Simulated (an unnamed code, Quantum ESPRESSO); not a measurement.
# Charging Ti(0001), 4 layers, one monolayer of Na on fcc sites, part 3 of 6

Aim: potential against charge for Ti(0001), 4 layers, one monolayer of Na on fcc sites facing a metal electrode, and the capacitance that follows.

Quantum ESPRESSO 7.5; plane-wave DFT, PBE, GBRV ultrasoft pseudopotentials; geometry by the unnamed code with PAW datasets.

So far. Step 3 (SCF with pw.x: charge -0.0226 e): Inside the slab this potential holds the local part of the pseudopotentials, which can be repulsive at the nuclei; only its value in the vacuum has a meaning of its own. Step 3 (SCF with pw.x: charge -0.0226 e): Gauss's law asks for a slope of 180.95 q/A = -0.543 eV/Å in the gap; the run gives -0.532.

### Step 4. SCF with pw.x: charge -0.0113 e

The charge is stepped; where the run before has converged, its density is the start.

q1.in

```
&control
  prefix = 'q1'
  outdir = './out'
  pseudo_dir = './pseudo'
  calculation = 'scf'
  tprnfor = .true.
/
&system
  ibrav = 0
  nat = 5
  ntyp = 2
  ecutwfc = 40
  ecutrho = 200
  occupations = 'smearing'
  smearing = 'mv'
  degauss = 0.02
  assume_isolated = 'esm'
  esm_bc = 'bc3'
  tot_charge = -0.0113
/
&electrons
  conv_thr = 1e-08
  mixing_beta = 0.4
  electron_maxstep = 120
  mixing_mode = 'local-TF'
  startingpot = 'file'
/
ATOMIC_SPECIES
  Ti  47.8670  ti_pbe_v1.4.uspp.F.UPF
  Na  22.9898  na_pbe_v1.5.uspp.F.UPF
CELL_PARAMETERS angstrom
  2.95000000002073 0.00000000000000 0.00000000000000
  1.47500000001037 2.55477494118205 0.00000000000000
  0.00000000000000 0.00000000000000 25.02690000000000
ATOMIC_POSITIONS crystal
  Ti  0.666666666667 0.666666666667 -0.132638845830
  Ti  -0.000000000000 -0.000000000000 -0.039047550030
  Ti  0.666666666667 0.666666666667 0.056219051848
  Ti  -0.000000000000 -0.000000000000 0.144906181950
  Na  0.333333333333 0.333333333333 0.261308397392
K_POINTS automatic
  12 12 1 0 0 0
```

The run is started by

```console
$ cp -r out/q0.save out/q1.save
$ OMP_NUM_THREADS=1 mpirun -n 4 pw.x -nk 4 -in q1.in > q1.out
```

The program printed:

```text
[banner, memory and clock lines left out]
Program PWSCF v.7.5 starts
[...]
Message from routine setup:
[...]
number of electrons       =        57.01
     number of Kohn-Sham states=           34
     kinetic-energy cutoff     =      40.0000  Ry
     charge density cutoff     =     200.0000  Ry
[...]
number of k points=    19  Marzari-Vanderbilt smearing, width (Ry)=  0.0200
[...]
Dense  grid:    61017 G-vectors     FFT dimensions: (  25,  25, 216)
[...]
The initial density is read from file :
[...]
negative rho (up, down):  4.632E-03 0.000E+00
     Starting wfcs are   45 randomized atomic wfcs
[...]
negative rho (up, down):  4.983E-03 0.000E+00
[...]
estimated scf accuracy    <       5.91345398 Ry
[...]
negative rho (up, down):  4.023E-03 0.000E+00
[...]
estimated scf accuracy    <       2.07088023 Ry
[...]
negative rho (up, down):  3.594E-03 0.000E+00
[...]
estimated scf accuracy    <       0.21077087 Ry
[...]
negative rho (up, down):  2.912E-03 0.000E+00
[...]
estimated scf accuracy    <       0.16751355 Ry
[...]
negative rho (up, down):  3.587E-03 0.000E+00
[...]
estimated scf accuracy    <       3.78450109 Ry
[...]
negative rho (up, down):  3.648E-03 0.000E+00
[...]
estimated scf accuracy    <       0.04800949 Ry
[...]
negative rho (up, down):  3.683E-03 0.000E+00
[...]
estimated scf accuracy    <       0.06859788 Ry
[...]
negative rho (up, down):  3.509E-03 0.000E+00
[...]
estimated scf accuracy    <       0.02786760 Ry
[...]
negative rho (up, down):  3.902E-03 0.000E+00
[...]
estimated scf accuracy    <       0.00508906 Ry
[...]
negative rho (up, down):  3.816E-03 0.000E+00
[...]
estimated scf accuracy    <       0.20049836 Ry
[...]
negative rho (up, down):  3.796E-03 0.000E+00
[...]
estimated scf accuracy    <       0.14013503 Ry
[...]
negative rho (up, down):  3.665E-03 0.000E+00
[...]
estimated scf accuracy    <       0.12988726 Ry
[...]
negative rho (up, down):  3.555E-03 0.000E+00
[...]
estimated scf accuracy    <       0.03734509 Ry
[...]
negative rho (up, down):  3.632E-03 0.000E+00
[...]
estimated scf accuracy    <       0.01512116 Ry
[...]
negative rho (up, down):  3.770E-03 0.000E+00
[...]
estimated scf accuracy    <       0.00824576 Ry
[...]
negative rho (up, down):  3.831E-03 0.000E+00
[...]
estimated scf accuracy    <       0.00079186 Ry
[...]
negative rho (up, down):  3.907E-03 0.000E+00
[...]
estimated scf accuracy    <       0.00081120 Ry
[...]
negative rho (up, down):  3.986E-03 0.000E+00
[...]
estimated scf accuracy    <       0.00178898 Ry
[...]
negative rho (up, down):  4.328E-03 0.000E+00
[...]
estimated scf accuracy    <       0.00100546 Ry
[...]
negative rho (up, down):  4.771E-03 0.000E+00
[...]
estimated scf accuracy    <       0.00097855 Ry
[...]
negative rho (up, down):  4.755E-03 0.000E+00
[...]
estimated scf accuracy    <       0.00028748 Ry
[...]
negative rho (up, down):  4.651E-03 0.000E+00
[...]
estimated scf accuracy    <       0.00006629 Ry
[...]
negative rho (up, down):  4.666E-03 0.000E+00
[...]
estimated scf accuracy    <       0.00011221 Ry
[...]
negative rho (up, down):  4.700E-03 0.000E+00
[...]
estimated scf accuracy    <       0.00007807 Ry
[...]
negative rho (up, down):  4.772E-03 0.000E+00
[...]
estimated scf accuracy    <       0.00002225 Ry
[...]
negative rho (up, down):  4.755E-03 0.000E+00
[...]
estimated scf accuracy    <       0.00000184 Ry
[...]
negative rho (up, down):  4.755E-03 0.000E+00
[...]
estimated scf accuracy    <       0.00000372 Ry
[...]
negative rho (up, down):  4.762E-03 0.000E+00
[...]
estimated scf accuracy    <       0.00000315 Ry
[...]
negative rho (up, down):  4.782E-03 0.000E+00
[...]
estimated scf accuracy    <       0.00000153 Ry
[...]
negative rho (up, down):  4.786E-03 0.000E+00
[...]
estimated scf accuracy    <       0.00000021 Ry
[...]
negative rho (up, down):  4.759E-03 0.000E+00
[...]
estimated scf accuracy    <       0.00000128 Ry
[...]
negative rho (up, down):  4.762E-03 0.000E+00
[...]
estimated scf accuracy    <       0.00000049 Ry
[...]
negative rho (up, down):  4.756E-03 0.000E+00
[...]
estimated scf accuracy    <       0.00000042 Ry
[...]
negative rho (up, down):  4.751E-03 0.000E+00
[...]
estimated scf accuracy    <       0.00000005 Ry
[...]
negative rho (up, down):  4.752E-03 0.000E+00
[...]
estimated scf accuracy    <       0.00000005 Ry
[...]
negative rho (up, down):  4.750E-03 0.000E+00
[...]
estimated scf accuracy    <       0.00000001 Ry
[...]
negative rho (up, down):  4.748E-03 0.000E+00
[...]
the Fermi energy is    -2.5614 ev
!    total energy              =    -572.21384448 Ry
     estimated scf accuracy    <          8.1E-09 Ry
     smearing contrib. (-TS)   =      -0.00211670 Ry
     internal energy E=F+TS    =    -572.21172778 Ry
[...]
one-electron contribution =  -54138.19821362 Ry
     hartree contribution      =   27055.88294848 Ry
     xc contribution           =     -86.36339526 Ry
     ewald contribution        =   26596.46693261 Ry
     convergence has been achieved in  37 iterations
     negative rho (up, down):  4.748E-03 0.000E+00
[...]
Total force =     0.034207     Total SCF correction =     0.000343
[...]
```

This step gave:

```
Fermi energy                                                   : -2.561 eV
vacuum line at the lower end of the cell, over the Fermi level : 4.450 eV
slope of the potential above                                   : -0.2658 eV/Å
vacuum line at the upper end of the cell, over the Fermi level : 2.563 eV
```

The electrode's potential over the Fermi level goes from 1.722 to 2.563 eV, the far face's from 4.464 to 4.450 eV.

### Step 5. Self-consistent run

q2.in is the input of step 4 with these lines changed:

```diff
@@ -1,3 +1,3 @@
 &control
-  prefix = 'q1'
+  prefix = 'q2'
   outdir = './out'
@@ -18,3 +18,3 @@
   esm_bc = 'bc3'
-  tot_charge = -0.0113
+  tot_charge = 0.0
 /
```

The run is started by

```console
$ cp -r out/q1.save out/q2.save
$ OMP_NUM_THREADS=1 mpirun -n 4 pw.x -nk 4 -in q2.in > q2.out
```

The program printed:

```text
[banner, memory and clock lines left out]
Program PWSCF v.7.5 starts
[...]
Message from routine setup:
[...]
number of electrons       =        57.00
     number of Kohn-Sham states=           35
     kinetic-energy cutoff     =      40.0000  Ry
     charge density cutoff     =     200.0000  Ry
[...]
number of k points=    19  Marzari-Vanderbilt smearing, width (Ry)=  0.0200
[...]
Dense  grid:    61017 G-vectors     FFT dimensions: (  25,  25, 216)
[...]
The initial density is read from file :
[...]
negative rho (up, down):  4.747E-03 0.000E+00
     Starting wfcs are   45 randomized atomic wfcs
[...]
negative rho (up, down):  5.062E-03 0.000E+00
[...]
estimated scf accuracy    <       5.85798693 Ry
[...]
negative rho (up, down):  4.114E-03 0.000E+00
[...]
estimated scf accuracy    <       2.26776310 Ry
[...]
negative rho (up, down):  3.668E-03 0.000E+00
[...]
estimated scf accuracy    <       0.18161000 Ry
[...]
negative rho (up, down):  3.054E-03 0.000E+00
[...]
estimated scf accuracy    <       0.15291326 Ry
[...]
negative rho (up, down):  3.613E-03 0.000E+00
[...]
estimated scf accuracy    <       1.96643929 Ry
[...]
negative rho (up, down):  3.906E-03 0.000E+00
[...]
estimated scf accuracy    <       0.02768821 Ry
[...]
negative rho (up, down):  3.954E-03 0.000E+00
[...]
estimated scf accuracy    <       0.05746543 Ry
[...]
negative rho (up, down):  3.650E-03 0.000E+00
[...]
estimated scf accuracy    <       0.09938769 Ry
[...]
negative rho (up, down):  3.681E-03 0.000E+00
[...]
estimated scf accuracy    <       0.00838821 Ry
[...]
negative rho (up, down):  3.705E-03 0.000E+00
[...]
estimated scf accuracy    <       0.01222810 Ry
[...]
negative rho (up, down):  3.792E-03 0.000E+00
[...]
estimated scf accuracy    <       0.02244156 Ry
[...]
negative rho (up, down):  3.703E-03 0.000E+00
[...]
estimated scf accuracy    <       0.03949464 Ry
[...]
negative rho (up, down):  3.798E-03 0.000E+00
[...]
estimated scf accuracy    <       0.00835838 Ry
[...]
negative rho (up, down):  3.908E-03 0.000E+00
[...]
estimated scf accuracy    <       0.01035456 Ry
[...]
negative rho (up, down):  4.009E-03 0.000E+00
[...]
estimated scf accuracy    <       0.00558559 Ry
[...]
negative rho (up, down):  4.007E-03 0.000E+00
[...]
estimated scf accuracy    <       0.00008432 Ry
[...]
negative rho (up, down):  3.914E-03 0.000E+00
[...]
estimated scf accuracy    <       0.00062348 Ry
[...]
negative rho (up, down):  3.872E-03 0.000E+00
[...]
estimated scf accuracy    <       0.00051242 Ry
[...]
negative rho (up, down):  4.032E-03 0.000E+00
[...]
estimated scf accuracy    <       0.00053058 Ry
[...]
negative rho (up, down):  4.447E-03 0.000E+00
[...]
estimated scf accuracy    <       0.00035949 Ry
[...]
negative rho (up, down):  4.542E-03 0.000E+00
[...]
estimated scf accuracy    <       0.00019777 Ry
[...]
negative rho (up, down):  4.745E-03 0.000E+00
[...]
estimated scf accuracy    <       0.00009190 Ry
[...]
negative rho (up, down):  4.760E-03 0.000E+00
[...]
estimated scf accuracy    <       0.00020816 Ry
[...]
negative rho (up, down):  4.824E-03 0.000E+00
[...]
estimated scf accuracy    <       0.00010901 Ry
[...]
negative rho (up, down):  4.885E-03 0.000E+00
[...]
estimated scf accuracy    <       0.00002697 Ry
[...]
negative rho (up, down):  4.869E-03 0.000E+00
[...]
estimated scf accuracy    <       0.00000584 Ry
[...]
negative rho (up, down):  4.881E-03 0.000E+00
[...]
estimated scf accuracy    <       0.00000844 Ry
[...]
negative rho (up, down):  4.882E-03 0.000E+00
[...]
estimated scf accuracy    <       0.00000921 Ry
[...]
negative rho (up, down):  4.885E-03 0.000E+00
[...]
estimated scf accuracy    <       0.00000922 Ry
[...]
negative rho (up, down):  4.895E-03 0.000E+00
[...]
estimated scf accuracy    <       0.00000862 Ry
[...]
negative rho (up, down):  4.888E-03 0.000E+00
[...]
estimated scf accuracy    <       0.00000896 Ry
[...]
negative rho (up, down):  4.856E-03 0.000E+00
[...]
estimated scf accuracy    <       0.00000953 Ry
[...]
negative rho (up, down):  4.823E-03 0.000E+00
[...]
estimated scf accuracy    <       0.00000934 Ry
[...]
negative rho (up, down):  4.782E-03 0.000E+00
[...]
estimated scf accuracy    <       0.00000727 Ry
[...]
negative rho (up, down):  4.767E-03 0.000E+00
[...]
estimated scf accuracy    <       0.00000243 Ry
[...]
negative rho (up, down):  4.782E-03 0.000E+00
[...]
estimated scf accuracy    <       0.00000269 Ry
[...]
negative rho (up, down):  4.791E-03 0.000E+00
[...]
estimated scf accuracy    <       0.00000015 Ry
[...]
negative rho (up, down):  4.809E-03 0.000E+00
[...]
estimated scf accuracy    <       0.00000106 Ry
[...]
negative rho (up, down):  4.831E-03 0.000E+00
[...]
estimated scf accuracy    <       0.00000178 Ry
[...]
negative rho (up, down):  4.839E-03 0.000E+00
[...]
estimated scf accuracy    <       0.00000030 Ry
[...]
negative rho (up, down):  4.845E-03 0.000E+00
[...]
the Fermi energy is    -3.4607 ev
!    total energy              =    -572.20973297 Ry
     estimated scf accuracy    <          9.5E-09 Ry
     smearing contrib. (-TS)   =      -0.00217846 Ry
     internal energy E=F+TS    =    -572.20755450 Ry
[...]
one-electron contribution =  -54134.42435884 Ry
     hartree contribution      =   27052.11063821 Ry
     xc contribution           =     -86.36076648 Ry
     ewald contribution        =   26596.46693261 Ry
     convergence has been achieved in  41 iterations
     negative rho (up, down):  4.845E-03 0.000E+00
[...]
Total force =     0.034111     Total SCF correction =     0.000358
[...]
```

Numbers from this step:

* Fermi energy: -3.461 eV
* vacuum line at the lower end of the cell, over the Fermi level: 4.451 eV
* slope of the potential above: 0.002634 eV/Å
* vacuum line at the upper end of the cell, over the Fermi level: 3.462 eV

The run needed 41 iterations to bring the estimated error under 1e-08 Ry.

The electrode's potential over the Fermi level goes from 2.563 to 3.462 eV, the far face's from 4.450 to 4.451 eV.

### Step 6. Ground state: charge 0.0113 e

q3.in is the input of step 5 with these lines changed:

```diff
@@ -1,3 +1,3 @@
 &control
-  prefix = 'q2'
+  prefix = 'q3'
   outdir = './out'
@@ -18,3 +18,3 @@
   esm_bc = 'bc3'
-  tot_charge = 0.0
+  tot_charge = 0.0113
 /
```

The run is started by

```console
$ cp -r out/q2.save out/q3.save
$ OMP_NUM_THREADS=1 mpirun -n 4 pw.x -nk 4 -in q3.in > q3.out
```

The program printed:

```text
[banner, memory and clock lines left out]
Program PWSCF v.7.5 starts
[...]
Message from routine setup:
[...]
number of electrons       =        56.99
     number of Kohn-Sham states=           34
     kinetic-energy cutoff     =      40.0000  Ry
     charge density cutoff     =     200.0000  Ry
[...]
number of k points=    19  Marzari-Vanderbilt smearing, width (Ry)=  0.0200
[...]
Dense  grid:    61017 G-vectors     FFT dimensions: (  25,  25, 216)
[...]
The initial density is read from file :
[...]
negative rho (up, down):  4.844E-03 0.000E+00
     Starting wfcs are   45 randomized atomic wfcs
[...]
negative rho (up, down):  5.121E-03 0.000E+00
[...]
estimated scf accuracy    <       5.74196213 Ry
[...]
negative rho (up, down):  4.180E-03 0.000E+00
[...]
estimated scf accuracy    <       1.94186232 Ry
[...]
negative rho (up, down):  3.734E-03 0.000E+00
[...]
estimated scf accuracy    <       0.17594261 Ry
[...]
negative rho (up, down):  2.992E-03 0.000E+00
[...]
estimated scf accuracy    <       0.14375005 Ry
[...]
negative rho (up, down):  3.696E-03 0.000E+00
[...]
estimated scf accuracy    <       3.23698059 Ry
[...]
negative rho (up, down):  3.734E-03 0.000E+00
[...]
estimated scf accuracy    <       0.02558170 Ry
[...]
negative rho (up, down):  3.761E-03 0.000E+00
[...]
estimated scf accuracy    <       0.08114474 Ry
[...]
negative rho (up, down):  3.611E-03 0.000E+00
[...]
estimated scf accuracy    <       0.03586577 Ry
[...]
negative rho (up, down):  4.047E-03 0.000E+00
[...]
estimated scf accuracy    <       0.00280299 Ry
[...]
negative rho (up, down):  3.902E-03 0.000E+00
[...]
estimated scf accuracy    <       0.12794351 Ry
[...]
negative rho (up, down):  3.796E-03 0.000E+00
[...]
estimated scf accuracy    <       0.06800710 Ry
[...]
negative rho (up, down):  3.724E-03 0.000E+00
[...]
estimated scf accuracy    <       0.03221427 Ry
[...]
negative rho (up, down):  4.925E-03 0.000E+00
[...]
estimated scf accuracy    <       0.00000031 Ry
[...]
negative rho (up, down):  4.926E-03 0.000E+00
[...]
estimated scf accuracy    <       0.00000026 Ry
[...]
negative rho (up, down):  4.927E-03 0.000E+00
[...]
estimated scf accuracy    <       0.00000015 Ry
[...]
negative rho (up, down):  4.933E-03 0.000E+00
[...]
estimated scf accuracy    <       0.00000013 Ry
[...]
negative rho (up, down):  4.931E-03 0.000E+00
[...]
estimated scf accuracy    <       0.00000021 Ry
[...]
negative rho (up, down):  4.931E-03 0.000E+00
[...]
estimated scf accuracy    <       0.00000041 Ry
[...]
negative rho (up, down):  4.928E-03 0.000E+00
[...]
estimated scf accuracy    <       0.00000048 Ry
[...]
negative rho (up, down):  4.932E-03 0.000E+00
[...]
estimated scf accuracy    <       0.00000011 Ry
[...]
negative rho (up, down):  4.930E-03 0.000E+00
[...]
estimated scf accuracy    <       0.00000004 Ry
[...]
negative rho (up, down):  4.926E-03 0.000E+00
[...]
the Fermi energy is    -4.4042 ev
!    total energy              =    -572.20561129 Ry
     estimated scf accuracy    <          7.9E-09 Ry
     smearing contrib. (-TS)   =      -0.00223804 Ry
     internal energy E=F+TS    =    -572.20337324 Ry
[...]
one-electron contribution =  -54130.43661393 Ry
     hartree contribution      =   27048.12435670 Ry
     xc contribution           =     -86.35804862 Ry
     ewald contribution        =   26596.46693261 Ry
     convergence has been achieved in  54 iterations
     negative rho (up, down):  4.926E-03 0.000E+00
[...]
Total force =     0.034013     Total SCF correction =     0.000559
[...]
```

This step gave:

| Property | Result |
| --- | --- |
| Fermi energy | -4.404 eV |
| vacuum line at the lower end of the cell, over the Fermi level | 4.441 eV |
| slope of the potential above | 0.2720 eV/Å |
| vacuum line at the upper end of the cell, over the Fermi level | 4.404 eV |

The electrode's potential over the Fermi level goes from 3.462 to 4.404 eV, the far face's from 4.451 to 4.441 eV.

(Continued in part 4 of 6.)

[Logs are printed without paths, hosts, clocks, repeated set-up lines and the standing remarks that a program may print on its own settings, such as how far it seeks lower states.]

[Hosts, paths, dates, database ids (printed as entryN), source tags and the programs' standing remarks are cut or masked in the printed files.]

[Maps of the electrostatic potential energy from the unnamed code leave out the sawtooth potential of an applied field or a dipole correction, so their vacuum need not be flat; planar profiles and work functions include it.]
